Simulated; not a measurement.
# Scatterers in a linear Cs chain, part 2 of 4

Which defect blocks the current most, and in which spin?

DFT PBE, plane waves, PAW; relaxation of a chain's period (the session's first sound run).

So far. Step 2 (Relaxation of atoms and period): The cell's length comes to 4.961 Å with no moment. Step 3 (The wire at its relaxed period): At the computed energy nearest the Fermi level there are 1 channel a spin, and the thermal average gives 1.000 G₀.

## (4) Relaxation of the scattering region, 13 atoms, spin collinear

This step: DFT PBE, plane waves, PAW; relaxation of a junction in a chain, ends held.

System of this step: linear Cs chain, O placed at the side, bridge site. The cell holds 13 atoms: 12 Cs and 1 O. Its edges and angles: a = 7.500 Å, b = 7.500 Å, c = 59.533 Å, α = 90.0°, β = 90.0°, γ = 90.0°. Regions: held atoms, 8 atoms (8 Cs); free atoms, 5 atoms (4 Cs and 1 O). Vacuum lies along a and b. The structure's axis is c.

5 atoms at the defect are free to relax, while 8 stay where the perfect chain has them, so that the ends still repeat as a lead.

Contents of input.yaml:

```yaml
crystal:
  lattice:
    - [7.5, 0.0, 0.0]
    - [0.0, 7.5, 0.0]
    - [0.0, 0.0, 59.5326409568]
  atoms:
    - { symbol: Cs, position: [0.5, 0.5, 0.0] }
    - { symbol: Cs, position: [0.5, 0.5, 0.083333333] }
    - { symbol: Cs, position: [0.5, 0.5, 0.166666667] }
    - { symbol: Cs, position: [0.5, 0.5, 0.25] }
    - { symbol: Cs, position: [0.5, 0.5, 0.333333333] }
    - { symbol: Cs, position: [0.5, 0.5, 0.416666667] }
    - { symbol: Cs, position: [0.5, 0.5, 0.5] }
    - { symbol: Cs, position: [0.5, 0.5, 0.583333333] }
    - { symbol: Cs, position: [0.5, 0.5, 0.666666667] }
    - { symbol: Cs, position: [0.5, 0.5, 0.75] }
    - { symbol: Cs, position: [0.5, 0.5, 0.833333333] }
    - { symbol: Cs, position: [0.5, 0.5, 0.916666667] }
    - { symbol: O, position: [0.5, 0.763068402, 0.538116905], spin: 0.3 }
magnetization:
  spin_polarized: true
kpoints:
  mp_grid: { grid: [1, 1, 2] }
scf:
  occupations: { method: fermi_dirac, width: 0.05 }
hamiltonian:
  xc: pbe
relax:
  constraints: [{ sites: [0, 1, 2, 3, 8, 9, 10, 11] }]
  f_tol: 0.03
  max_steps: 40
```

Run with:

```bash
> dft run input.yaml --threads 4 --pin off --max-ram 8192MiB --backend cpu --events-out ev --progress --plain --runs-dir out
```

Numbers of over 12 decimals in the logs are rounded to 6 here.

The program printed:

```text
[...]
Crystal: 13 atoms, lattice volume = 3348.711 Å³
Basis set: ecut = 420 eV, 65503 PW (Γ), exchange–correlation on 108×108×800 points (8 copies of the dense FFT grid, shifted against one another)
Bands: 71, of which v1, the nominal top of the filled ones, is band 57 counted from 1 (56 counted from 0)
Symmetry: 2 space group operations
[...]
k-points: 2
[...]
Starting moments: Σ|m| = 0.3 μB on 1 of 13 sites
[...]
SCF iter   1: F=—  HF=-68622.985519 eV  |F-HF|=—  |Δ(HF+E_count)|=         —  Δρ=1.18e-2 (↑8.88e-3 ↓1.18e-2)  dr2=4.69e1  dr2_m=6.62e-2  M=0.007 μB ∫|m|=0.071 μB  β_m=0.30  ethr=3.10e-3  ⟨swp⟩=24.2  Hψ=1929  notcnv=0
[...]
spin=Collinear: LDOS preconditioning applied to the charge; magnetization (m = ρ↑ − ρ↓) channel mixes plain (no charge-response kernel on spin).
SCF iter   2: F=—  HF=-68615.224495 eV  |F-HF|=—  |Δ(HF+E_count)|=    7.76e0  Δρ=2.89e-3 (↑2.46e-3 ↓2.89e-3)  dr2=1.03e1  dr2_m=2.39e-2  M=0.008 μB ∫|m|=0.091 μB  β_m=0.30  ethr=3.10e-3  ⟨swp⟩=5.2  Hψ=645  notcnv=0  defer=4
[...]
SCF iter  15: F=—  HF=-68615.334187 eV  |F-HF|=—  |Δ(HF+E_count)|=   1.05e-1  Δρ=9.82e-3 (↑8.35e-3 ↓9.82e-3)  dr2=6.19e1  dr2_m=2.43e-2  M=2.849 μB ∫|m|=3.282 μB  β_m=0.30  ethr=3.10e-3  ⟨swp⟩=2.0  Hψ=392  notcnv=0
[...]
spin-set hold released at iteration 15 (site moments' squared step at or under half its running peak, from the soft ceiling on): the magnetisation degrees of freedom join the quasi-Newton model from the next iteration; the mixer history was flushed
SCF iter  16: F=—  HF=-68614.932734 eV  |F-HF|=—  |Δ(HF+E_count)|=   4.01e-1  Δρ=1.92e-2 (↑4.54e-3 ↓1.92e-2)  dr2=2.32e1  dr2_m=4.17e0  M=0.021 μB ∫|m|=0.607 μB  β_m=0.22  ethr=3.10e-3  ⟨swp⟩=4.8  Hψ=711  notcnv=0
[...]
SCF iter  43: F=-68614.276833 eV  HF=-68614.276838 eV  |F-HF|=5.14e-6  |Δ(HF+E_count)|=   5.59e-6  Δρ=7.33e-6 (↑1.19e-6 ↓7.33e-6)  dr2=6.41e-6  dr2_m=4.50e-7  M=1.271 μB ∫|m|=2.401 μB  ethr=1.00e-8  ⟨swp⟩=1.8  Hψ=891  notcnv=0
SCF 1 converged in 43 iterations: F = -68614.276833 eV  dr2 = 6.41e-6
[...]
relax step   1: F+E_penalty+E_count = -68614.27683311 eV  Δ(F+E_penalty+E_count) = +0.000e0 eV  max|allowed force component| = 1.011e0 eV/Å  Δτ_max = 0.0000 Å  (43 SCF iters, dr2 threshold 2.25e-5 eV, accepted)
[...]
Starting moments: Σ|m| = 0.3 μB on 1 of 13 sites; this step starts from the density that it was given
[...]
SCF iter   1: F=—  HF=-68614.559614 eV  |F-HF|=—  |Δ(HF+E_count)|=         —  Δρ=7.43e-3 (↑1.23e-3 ↓7.43e-3)  dr2=6.06e0  dr2_m=4.36e-1  M=0.407 μB ∫|m|=1.699 μB  β_m=0.30  ethr=3.10e-3  ⟨swp⟩=3.8  Hψ=674  notcnv=0
[...]
SCF iter  15: F=-68614.629450 eV  HF=-68614.629449 eV  |F-HF|=2.32e-8  |Δ(HF+E_count)|=   7.20e-7  Δρ=6.65e-7 (↑4.84e-7 ↓6.65e-7)  dr2=5.75e-8  dr2_m=2.83e-9  M=0.974 μB ∫|m|=1.861 μB  ethr=1.88e-8  ⟨swp⟩=3.0  Hψ=562  notcnv=0
SCF 2 converged in 15 iterations: F = -68614.629450 eV  dr2 = 5.75e-8
[...]
relax step   2: F+E_penalty+E_count = -68614.62944950 eV  Δ(F+E_penalty+E_count) = -3.526e-1 eV  max|allowed force component| = 1.078e0 eV/Å  Δτ_max = 0.1948 Å  (15 SCF iters, dr2 threshold 6.39e-5 eV, accepted)
SCF iter   1: F=—  HF=-68615.189654 eV  |F-HF|=—  |Δ(HF+E_count)|=         —  Δρ=5.81e-3 (↑1.10e-3 ↓5.81e-3)  dr2=3.61e0  dr2_m=2.55e-1  M=0.309 μB ∫|m|=1.330 μB  β_m=0.30  ethr=3.10e-3  ⟨swp⟩=3.8  Hψ=681  notcnv=0
[...]
SCF iter  35: F=-68615.092759 eV  HF=-68615.092761 eV  |F-HF|=1.89e-6  |Δ(HF+E_count)|=   7.07e-6  Δρ=2.91e-6 (↑1.65e-6 ↓2.91e-6)  dr2=3.67e-6  dr2_m=1.04e-7  M=0.241 μB ∫|m|=1.249 μB  ethr=2.26e-9  ⟨swp⟩=1.0  Hψ=897  notcnv=0
SCF 3 converged in 35 iterations: F = -68615.092759 eV  dr2 = 3.67e-6
[...]
relax step   3: F+E_penalty+E_count = -68615.09275903 eV  Δ(F+E_penalty+E_count) = -4.633e-1 eV  max|allowed force component| = 1.078e0 eV/Å  Δτ_max = 0.1950 Å  (35 SCF iters, dr2 threshold 7.26e-5 eV, accepted)
[...]
relax step   4: F+E_penalty+E_count = -68615.44657978 eV  Δ(F+E_penalty+E_count) = -3.538e-1 eV  max|allowed force component| = 8.286e-1 eV/Å  Δτ_max = 0.1948 Å  (10 SCF iters, dr2 threshold 1.00e-4 eV, accepted)
[...]
relax step   5: F+E_penalty+E_count = -68615.69123087 eV  Δ(F+E_penalty+E_count) = -2.447e-1 eV  max|allowed force component| = 2.394e-1 eV/Å  Δτ_max = 0.1956 Å  (12 SCF iters, dr2 threshold 1.00e-4 eV, accepted)
[...]
relax step   6: F+E_penalty+E_count = -68615.69724596 eV  Δ(F+E_penalty+E_count) = -6.015e-3 eV  max|allowed force component| = 2.011e-1 eV/Å  Δτ_max = 0.0122 Å  (26 SCF iters, dr2 threshold 4.79e-6 eV, accepted)
[...]
relax step   7: F+E_penalty+E_count = -68615.75743499 eV  Δ(F+E_penalty+E_count) = -6.019e-2 eV  max|allowed force component| = 1.881e-1 eV/Å  Δτ_max = 0.1950 Å  (24 SCF iters, dr2 threshold 3.38e-6 eV, accepted)
[...]
relax step   8: F+E_penalty+E_count = -68615.78998872 eV  Δ(F+E_penalty+E_count) = -3.255e-2 eV  max|allowed force component| = 4.045e-2 eV/Å  Δτ_max = 0.2000 Å  (11 SCF iters, dr2 threshold 2.50e-5 eV, accepted)
[...]
relax step   9: F+E_penalty+E_count = -68615.79305345 eV  Δ(F+E_penalty+E_count) = -3.065e-3 eV  max|allowed force component| = 8.969e-3 eV/Å  Δτ_max = 0.0990 Å  (12 SCF iters, accepted)
SCF iter   1: F=—  HF=-68615.793981 eV  |F-HF|=—  |Δ(HF+E_count)|=         —  Δρ=4.82e-5 (↑3.57e-5 ↓4.82e-5)  dr2=3.97e-4  dr2_m=1.08e-5  M=-0.000 μB ∫|m|=0.003 μB  β_m=0.30  ethr=8.08e-6  ⟨swp⟩=2.2  Hψ=594  notcnv=0
[...]
SCF iter   6: F=-68615.793190 eV  HF=-68615.793190 eV  |F-HF|=1.16e-8  |Δ(HF+E_count)|=   6.41e-8  Δρ=1.87e-7 (↑1.82e-7 ↓1.87e-7)  dr2=2.21e-8  dr2_m=1.06e-10  M=-0.000 μB ∫|m|=0.002 μB  ethr=8.77e-11  ⟨swp⟩=5.0  Hψ=902  notcnv=0
[...]
SCF 10 converged in 6 iterations: F = -68615.793190 eV  dr2 = 2.21e-8
relax step  10: F+E_penalty+E_count = -68615.79319041 eV  Δ(F+E_penalty+E_count) = -1.370e-4 eV  max|allowed force component| = 4.752e-3 eV/Å  Δτ_max = 0.0152 Å  (6 SCF iters, accepted)
SCF converged after 6 iterations
Magnetization: -0.0001 μB (57.0000 up, 57.0000 down)
Absolute magnetization: 0.0020 μB (∫|ρ↑−ρ↓|, with the PAW one-centre terms)
[...]
Per-site moments (μB) at R_I (Å): [(1.3228890139864649e-6, 2.046435), (-5.567489944506731e-6, 2.046435), (2.663198286717315e-6, 2.046435), (-8.624432424410267e-6, 2.046435), (1.3295703598146129e-6, 2.025535), (-9.547494409981361e-6, 2.025535), (4.758976850833743e-6, 0.965948), (5.276671602577016e-6, 0.966932), (1.4798445681022982e-6, 2.046435), (-4.900122253283668e-6, 2.046435), (-4.052953621848436e-7, 2.046435), (-4.074072633013457e-6, 2.046435), (0.000101424, 0.965948)]
Free energy (F): -68615.793190 eV
[...]
Internal energy: -68615.687444 eV  (E = F + TS)
E sigma→0 (E₀):  -68615.740317 eV
Entropy (-TS):   -0.105747 eV (-8.134 meV/atom)
Fermi energy:    -0.744843 eV
[...]
--- Forces (eV/Å), atoms counted from 1 ---
  atom   1  Cs     0.00000000    -0.00000021     0.00774688
  atom   2  Cs     0.00000000    -0.00000025    -0.00833938
  atom   3  Cs     0.00000000     0.00000302     0.01258112
  atom   4  Cs     0.00000000     0.00011296     0.00552511
  atom   5  Cs     0.00000000     0.00086777     0.00411462
  atom   6  Cs     0.00000000    -0.00006057    -0.00236710
  atom   7  Cs     0.00000000    -0.00062922     0.00475187
  atom   8  Cs     0.00000000    -0.00022609     0.00114627
  atom   9  Cs     0.00000000     0.00143934     0.00553320
  atom  10  Cs     0.00000000    -0.00001726    -0.03789325
  atom  11  Cs     0.00000000    -0.00000351     0.01819626
  atom  12  Cs     0.00000000     0.00000004    -0.01059533
  atom  13  O      0.00000000    -0.00149491    -0.00040743
  max |Σ_I F_I| component: 8.90e-6 eV/Å
--- Relaxed structure (10 steps of the walk, 10 accepted, 0 SCFs on fresh bases) ---
  F+E_penalty+E_count = -68615.79319041 eV   max|allowed force component| = 4.752e-3 eV/Å
  atoms:
    - { symbol: Cs, position: [0.5, 0.5, 0.0] }
    - { symbol: Cs, position: [0.5, 0.5, 0.083333333] }
    - { symbol: Cs, position: [0.5, 0.5, 0.166667] }
    - { symbol: Cs, position: [0.5, 0.5, 0.25] }
    - { symbol: Cs, position: [0.5, 0.499273, 0.335902] }
    - { symbol: Cs, position: [0.5, 0.494841, 0.418383] }
    - { symbol: Cs, position: [0.5, 0.586726, 0.502378] }
    - { symbol: Cs, position: [0.5, 0.588635, 0.581048] }
    - { symbol: Cs, position: [0.5, 0.5, 0.666667] }
    - { symbol: Cs, position: [0.5, 0.5, 0.75] }
    - { symbol: Cs, position: [0.5, 0.5, 0.833333] }
    - { symbol: Cs, position: [0.5, 0.5, 0.916666667] }
    - { symbol: O, position: [0.5, 0.597537, 0.541689] }
```

The job ended after 5.7 min (4 threads of Arm Neoverse V2, shared host; peak memory 5.3 GiB).

The steps of the relaxation:

| step | energy less that of the first step (eV) | largest force component (eV/Å) |
| --- | --- | --- |
| 1 | 0.0000 | 1.0110 |
| 2 | -0.3526 | 1.0780 |
| 3 | -0.8159 | 1.0779 |
| 4 | -1.1697 | 0.8286 |
| 5 | -1.4144 | 0.2394 |
| 6 | -1.4204 | 0.2011 |
| 7 | -1.4806 | 0.1881 |
| 8 | -1.5132 | 0.0405 |
| 9 | -1.5162 | 0.0090 |
| 10 | -1.5164 | 0.0048 |

The run keeps the 2 symmetry operations that it works with, so distortions that break them were not tested.

The atoms that moved most (Å):

| atom | dx | dy | dz | length |
| --- | --- | --- | --- | --- |
| O13 | 0.000 | -1.241 | 0.213 | 1.260 |
| Cs8 | 0.000 | 0.665 | -0.136 | 0.679 |
| Cs7 | 0.000 | 0.650 | 0.142 | 0.666 |
| Cs5 | 0.000 | -0.005 | 0.153 | 0.153 |
| Cs6 | 0.000 | -0.039 | 0.102 | 0.109 |

The relaxed structure:

```cif
data_structure
_symmetry_space_group_name_H-M 'P 1'
_symmetry_Int_Tables_number 1
_cell_length_a 7.5000
_cell_length_b 7.5000
_cell_length_c 59.5326
_cell_angle_alpha 90.000
_cell_angle_beta 90.000
_cell_angle_gamma 90.000
_cell_volume 3348.71
loop_
_atom_site_label
_atom_site_type_symbol
_atom_site_fract_x
_atom_site_fract_y
_atom_site_fract_z
_atom_site_occupancy
Cs1 Cs 0.50000 0.50000 0.00000 1
Cs2 Cs 0.50000 0.50000 0.08333 1
Cs3 Cs 0.50000 0.50000 0.16667 1
Cs4 Cs 0.50000 0.50000 0.25000 1
Cs5 Cs 0.50000 0.49927 0.33590 1
Cs6 Cs 0.50000 0.49484 0.41838 1
Cs7 Cs 0.50000 0.58673 0.50238 1
Cs8 Cs 0.50000 0.58864 0.58105 1
Cs9 Cs 0.50000 0.50000 0.66667 1
Cs10 Cs 0.50000 0.50000 0.75000 1
Cs11 Cs 0.50000 0.50000 0.83333 1
Cs12 Cs 0.50000 0.50000 0.91667 1
O13 O 0.50000 0.59754 0.54169 1
```

This step gave:

```
energy at zero smearing : -68615.7403 eV
absolute moment         : 0 μB
```

The largest force component on a free atom ends at 0.005 eV/Å, under the limit of 0.03. O ends nearest to Cs at 2.34 Å and Cs at 2.34 Å. 2 atoms of the wire itself, hydrogen apart, moved by over 0.45 Å, up to 0.68 Å.

(Continued in part 3 of 4.)

[Logs are printed without paths, hosts, clocks, repeated set-up lines and the standing remarks that a program may print on its own settings, such as how far it seeks lower states.]

[Hosts, paths, dates, database ids (printed as entryN), source tags and the programs' standing remarks are cut or masked in the printed files.]
